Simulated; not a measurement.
# MgI2/MgI2 (1T bilayer): band gap by G0W0 on PBE, part 2 of 2

Aim: the quasiparticle gap of MgI2/MgI2 (1T bilayer), starting from PBE.

PBE, then G0W0 on it, plane waves, PAW. Known limits of the many-body steps: not at the basis limit; coarse mesh for a sheet; no spin-orbit coupling.

So far. Step 3 (Bands along the symmetry lines): The gap is indirect, with the least direct gap 0.41 eV higher.

## (4) One-shot GW

Now the one-shot GW correction: screening in the RPA, then the self-energy of the levels asked for.

This step: G0W0 on PBE, plane waves, PAW.

Contents of input.yaml:

```yaml
crystal:
  lattice:
    - [4.1287607801, 0.0, 0.0]
    - [-2.06438039, 3.5756117217, 0.0]
    - [0.0, 0.0, 43.6]
  atoms:
    - { symbol: Mg, position: [0.0, 0.0, 0.4215036239] }
    - { symbol: I, position: [0.3333333333, 0.6666666667, 0.4599560001] }
    - { symbol: I, position: [0.6666666667, 0.3333333333, 0.3829690009] }
    - { symbol: Mg, position: [0.3333333333, 0.6666666667, 0.5785012685] }
    - { symbol: I, position: [0.0, 0.0, 0.6170309991] }
    - { symbol: I, position: [0.6666666667, 0.3333333333, 0.540040629] }
  periodic: [true, true, false]
kpoints:
  mp_grid: { grid: [3, 3, 1] }
hamiltonian:
  xc: pbe
scf:
  occupations: { method: fixed }
  convergence: { dr2_threshold: 1.0e-10 }
gw:
  n_empty_bands: 949
  ecut_chi: 75.0
  qp_bands: [v2, c2]
  qp_kpoints: band_edges
  screening: { model: contour_deformation }
```

Started as:

```sh
> dft run input.yaml --threads 4 --pin off --max-ram 17510MiB --backend cpu --events-out ev --progress --plain --runs-dir out
```

Numbers of over 12 decimals in the logs are rounded to 6 here.

The log of the run:

```text
[...]
Crystal: 6 atoms, lattice volume = 643.660 Å³
Basis set: ecut = 420 eV, 12409 PW (Γ)
Bands: 53, of which v1, the nominal top of the filled ones, is band 44 counted from 1 (43 counted from 0)
Symmetry: 6 space group operations
[...]
k-points: 3 of 9 (time reversal used)
[...]
SCF iter   1: F=—  HF=-33905.285183 eV  |F-HF|=—  |Δ(HF+E_count)|=         —  Δρ=5.55e-4  dr2=5.10e-3  ethr=1.77e-3  ⟨swp⟩=8.3  Hψ=690  notcnv=0  defer=20
[...]
SCF iter  11: F=-33905.282278 eV  HF=-33905.282278 eV  |F-HF|=1.31e-10  |Δ(HF+E_count)|=  4.80e-10  Δρ=2.43e-8  dr2=5.26e-12  ethr=1.00e-12  ⟨swp⟩=38.0  Hψ=1181  notcnv=0
the search or the solves at the SCF's close seem to have found levels that the self-consistency loop had missed (the run counts 1). By its estimate they hold under 1e-12 electrons; where the run keeps them, the occupations were computed again with them
SCF 1 converged in 11 iterations: F = -33905.282278 eV  dr2 = 5.26e-12
[...]
G₀W₀ screening: q 1/3
[... further progress lines ...]
[...]
SCF converged after 11 iterations
Free energy (F): -33905.282278 eV
[...]
Internal energy: -33905.282278 eV  (E = F + TS)
E sigma→0 (E₀):  -33905.282278 eV
Fermi energy:    -6.294252 eV
[...]
--- Band table (eV) ---
  k-point 0: bands = [... 40 lower, -6.3486, -6.3486, -6.2943, -6.2943, -2.3511, -1.8631 (-1.8631°), -1.4074 (-1.4074°), -1.3439 (-1.3439°), ... 5 higher]
  k-point 1: bands = [... 40 lower, -7.0504, -6.7688, -6.7286, -6.6126, -2.3106, -2.1901, -0.9642, -0.7440, ... 5 higher]
  k-point 2: bands = [... 40 lower, -7.3210, -7.1424, -7.1329, -6.9626, -1.9587, -1.9035, -0.2476, 0.0283, ... 5 higher]
  ° read free of the cell's end (the report's vacuum.weakly_bound_levels)
--- G₀W₀: contour deformation, 6 samples at zero and on the imaginary axis and 1 off it, 9 q-points, 949 empty bands' worth ---
  eigenvalues of the whole cell's RPA ε∞ on this k-mesh (on a slab, of 1 + 4πα/V) = 1.2286, 2.3194, 2.3194; static W/v taken at q = 0 is 0.515973
  gw.qp_kpoints: band_edges: 3 of 3 stored k-points solved, in 1 pass; an edge of the gap read off the rows below is read off those points alone
    ik  band        ε_KS         Σx   Σc(E_QP)       V_xc       Z   E_QP_lin       E_QP  E_QP is
     0    43     -6.2943   -17.9449     1.7681   -15.0787  0.7866    -7.4111    -7.3923  root
     0    44     -6.2943   -17.9449     1.7681   -15.0787  0.7866    -7.4111    -7.3923  root
     0    45     -2.3511    -6.7902    -3.4087   -10.8558  0.8177    -1.6888    -1.6943  root
     0    46     -1.8631    -6.7380    -3.4530   -10.9549  0.8136    -1.0910    -1.0993  root
     1    43     -6.7286   -17.5249     1.8436   -14.5343  0.7828    -7.8978    -7.8755  root
     1    44     -6.6126   -17.6281     1.8106   -14.7039  0.7846    -7.7463    -7.7262  root
     1    45     -2.3106    -6.4259    -3.4771   -10.5927  0.8061    -1.6146    -1.6209  root
     1    46     -2.1901    -6.3068    -3.5081   -10.5162  0.8055    -1.4822    -1.4889  root
     2    43     -7.1329   -16.9568     1.8604   -13.9760  0.7822    -8.2743    -8.2532  root
     2    44     -6.9626   -17.1378     1.8057   -14.2231  0.7836    -8.0920    -8.0715  root
     2    45     -1.9587    -6.7923    -3.4126   -10.8967  0.8053    -1.2605    -1.2669  root
     2    46     -1.9035    -7.0071    -3.4365   -11.1626  0.8041    -1.1775    -1.1845  root
```

Elapsed: 12 min, on 4 threads of Arm Neoverse V1, shared host; peak memory 13 GiB; 45 min of CPU time.

This step gave:

* bands summed: 993
* plane waves in the screening matrix: 895
* q-points in the mesh: 9
* G0W0 gap on the mesh: 5.698 eV
* k of the valence top: 0, 0, 0
* k of the conduction bottom: 0, 0, 0
* starting gap on the mesh: 3.943 eV
* Z at the valence top: 0.7866
* Z at the conduction bottom: 0.8177
* least direct G0W0 gap on the computed points: 5.698 eV

The gap on the mesh goes from 3.94 eV to 5.70 eV, a correction of +1.75 eV. Between the two edge states, bare exchange in place of the xc potential would open the gap by 6.93 eV, and correlation takes back 5.18 eV. The start differs from the 3.54 eV found before because this mesh misses an edge.

Limits: finite bands, cutoff and mesh; coarse mesh for a sheet; no spin-orbit coupling. v1 is the top filled band, c1 the lowest empty one. Levels before and after the correction, in eV, zero at the valence-band top of each column:

```
           conduction bottom  valence top
Kohn-Sham               3.94         0.00
     G0W0               5.70         0.00
```

```
             level  occupation  energy (eV)
Kohn-Sham  Γ v2-v1           2        0.000
Kohn-Sham     Γ c1           0        3.943
Kohn-Sham     Γ c2           0        4.431
     G0W0  Γ v2-v1           2        0.000
     G0W0     Γ c1           0        5.698
     G0W0     Γ c2           0        6.293
```

The parts of the quasiparticle energy at the two band edges (eV; QP = start + Σx + Σc − Vxc):

```
 run               edge  start      Σx     Σc     Vxc     Z     QP
G0W0        valence top  -6.29  -17.94   1.77  -15.08  0.79  -7.39
G0W0  conduction bottom  -2.35   -6.79  -3.41  -10.86  0.82  -1.69
```

## (5) Spin-orbit coupling

Spin-orbit coupling can split or shift the edges; a non-collinear run measures by how much.

This step: DFT, PBE with spin-orbit coupling, plane waves, PAW.

input.yaml, the sections that differ from step 4:

```yaml
kpoints:
  mp_grid: { grid: [6, 6, 1] }
  band_path:
    path: [[0.0, 0.0, 0.0], [0.5, 0.0, 0.0], [0.3333333333, 0.3333333333, 0.0]]
    npoints: 1
scf:
  occupations: { method: fixed }
  n_extra_bands: 12
magnetization:
  noncollinear: true
  spin_orbit: true
output:
  eigenvalues: true
  forces: true
  stress: true
  write_density: true
  write_potential: true
  elf: true
  volumetric_format: npy
# crystal, hamiltonian: as in step 4
# gw: removed
```

The log of the run:

```text
[...]
non-collinear run that drives no moment, with spin-orbit: no starting moment large enough to seed its density (crystal.atoms[].spin), no starting occupations that ask for one, no magnetisation constraint and no magnetic field, so the semilocal B_xc is pinned to zero
Crystal: 6 atoms, lattice volume = 643.660 Å³
Basis set: ecut = 420 eV, 12409 PW (Γ), exchange–correlation on 60×60×600 points (8 copies of the dense FFT grid, shifted against one another)
Bands: 100, of which v1, the nominal top of the filled ones, is band 88 counted from 1 (87 counted from 0)
Symmetry: 6 space group operations + 6 with time reversal
[...]
k-points: 7 of 36 (time reversal used)
Projection manifold: j_resolved (fully-relativistic pseudo-atomic orbitals)
[...]
SCF iter   1: F=—  HF=-33918.050491 eV  |F-HF|=—  |Δ(HF+E_count)|=         —  Δρ=9.38e-3  dr2=1.06e0  dr2_m=0.00e0 (ungated)  ethr=1.23e-3  |M|=0.00e0 ∫|m|=0.00e0 μB  |m|>n=0.0e0 m-floor=0.0e0 τ_xc=0.0e0  β_m=0.30  ⟨swp⟩=2.0  Hψ=3910  notcnv=0  defer=56
[...]
spin=Noncollinear: Resta preconditioning applied to the charge; magnetization (m_x, m_y, m_z) channels mix plain (no charge-response kernel on spin).
SCF iter   2: F=—  HF=-33917.852706 eV  |F-HF|=—  |Δ(HF+E_count)|=   1.98e-1  Δρ=6.36e-3  dr2=4.04e-1  dr2_m=0.00e0 (ungated)  ethr=1.20e-3  |M|=0.00e0 ∫|m|=0.00e0 μB  |m|>n=0.0e0 m-floor=0.0e0 τ_xc=0.0e0  β_m=0.54  ⟨swp⟩=3.3  Hψ=773  notcnv=0  defer=56
[...]
site 1: m = (+0.0000, +0.0000, +0.0000) μB, |m| = 0.0000 μB  (R = 1.20 Å)
  site 2: m = (+0.0000, +0.0000, +0.0000) μB, |m| = 0.0000 μB  (R = 1.20 Å)
  site 3: m = (+0.0000, +0.0000, +0.0000) μB, |m| = 0.0000 μB  (R = 1.20 Å)
  site 4: m = (+0.0000, +0.0000, +0.0000) μB, |m| = 0.0000 μB  (R = 1.20 Å)
  site 5: m = (+0.0000, +0.0000, +0.0000) μB, |m| = 0.0000 μB  (R = 1.20 Å)
Free energy (F): -33917.787066 eV
[...]
Internal energy: -33917.787066 eV  (E = F + TS)
E sigma→0 (E₀):  -33917.787066 eV
Fermi energy:    -5.960499 eV
[...]
--- Forces (eV/Å), atoms counted from 1 ---
  atom   1  Mg     0.00000000     0.00000000    -0.02625132
  atom   2  I     -0.00000000     0.00000000     0.00491449
  atom   3  I      0.00000000    -0.00000000    -0.11419928
  atom   4  Mg     0.00000000    -0.00000000     0.02645436
  atom   5  I      0.00000000    -0.00000000     0.11402240
  atom   6  I     -0.00000000     0.00000000    -0.00494719
  max |Σ_I F_I| component: 6.53e-6 eV/Å
--- 2D stress c σ (N/m, compression-positive) ---
        2.039353      -0.000000       0.000000
       -0.000000       2.039353       0.000000
        0.000000       0.000000       0.000000
  P = ½ c Tr σ = 2.0394 N/m
--- Band table (eV; the first three rows and the last of 7) ---
  k-point 0: bands = [... 84 lower, -6.0173, -6.0173, -5.9605, -5.9605, -2.3583, -2.3583, -1.8694 (-1.8694°), -1.8694 (-1.8694°), ... 8 higher]
  k-point 1: bands = [... 84 lower, -6.3280, -6.3148, -6.1640, -6.1582, -1.6204 (-1.6204°), -1.6154 (-1.6154°), -1.4999 (-1.4999°), -1.4954 (-1.4954°), ... 8 higher]
  k-point 2: bands = [... 84 lower, -6.5728, -6.5603, -6.3959, -6.3911, -2.3193, -2.3079, -2.2006, -2.1878, ... 8 higher]
  k-point 6: bands = [... 84 lower, -7.0503, -7.0267, -6.9576, -6.9091, -1.9740, -1.9734, -1.9141, -1.9036, ... 8 higher]
  ° read free of the cell's end (the report's vacuum.weakly_bound_levels)
[key lines of the parts left out:]
SCF converged after 9 iterations
Magnetization: |M| = 0.0000 μB,  M = (+0.0000, +0.0000, +0.0000) μB
```

The job ended after 94 s (4 threads; peak memory 4.1 GiB; 6.2 min of CPU time).

Numbers from this step:

```
gap                             : 3.189 eV
valence top at                  : Γ
conduction bottom at            : M
least direct gap                : 3.602 eV
cell height                     : 43.60 Å
thickness between outer atoms   : 10.21 Å
ionisation potential (top face) : 5.957 eV
electron affinity (top face)    : 2.768 eV
```

The gap stands −0.36 eV against PBE.

With spin-orbit coupling the PBE gap goes from 3.545 eV to 3.189 eV, a change of −0.356 eV, read at the same corners and edge points and on the mesh. Added to the G0W0 gap, 5.698 eV, it gives 5.342 eV.

## (6) What came out

```
PBE gap                    : 3.54 eV, indirect
G0W0 gap on the mesh       : 5.70 eV, from k = Γ to k = Γ
with the spin-orbit change : 5.34 eV
GW settings                : 3×3×1 mesh, 949 empty bands, screening to 75 eV
known limits               : not at the basis limit; coarse mesh for a sheet
```

The starting gap on the GW mesh lies 0.40 eV above that of the first step, which used other files or more points, so the gap over the zone is lower by roughly that much. G0W0 changes the gap by +1.75 eV, from 3.94 eV to 5.70 eV on the mesh: the valence edge shifts by −1.10 eV and the conduction edge by +0.66 eV on the run's own scale; in a sheet such absolute shifts are far from their band limit. Z is 0.79 and 0.82 at the edges, as usual for well-defined quasiparticles. The GW step took 12 min, about 33 times the 22 s of the PBE step. The run is at finite bands, cutoff and mesh; with a second rung (427 bands and 41 eV gave 5.51 eV, 993 bands and 75 eV 5.70 eV), a line in one over the bands estimates the limit at 5.84 eV on this mesh. The mesh in the plane is coarse for a sheet; gap and any exciton binding can still move on denser ones.

[Paths, hosts, dates, memory and timing lines, banners, echoed tables and standing remarks are left out of the program output.]

[Logs are printed without paths, hosts, clocks, repeated set-up lines and the standing remarks that a program may print on its own settings, such as how far it seeks lower states.]

[Runs of the session that timed out or met a known fault of the program may be left out.]

[Cells called generated may have been cut or substituted from an entry of the Crystallography Open Database or the Materials Project.]

[Hosts, paths, dates, database ids (printed as entryN), source tags and the programs' standing remarks are cut or masked in the printed files.]
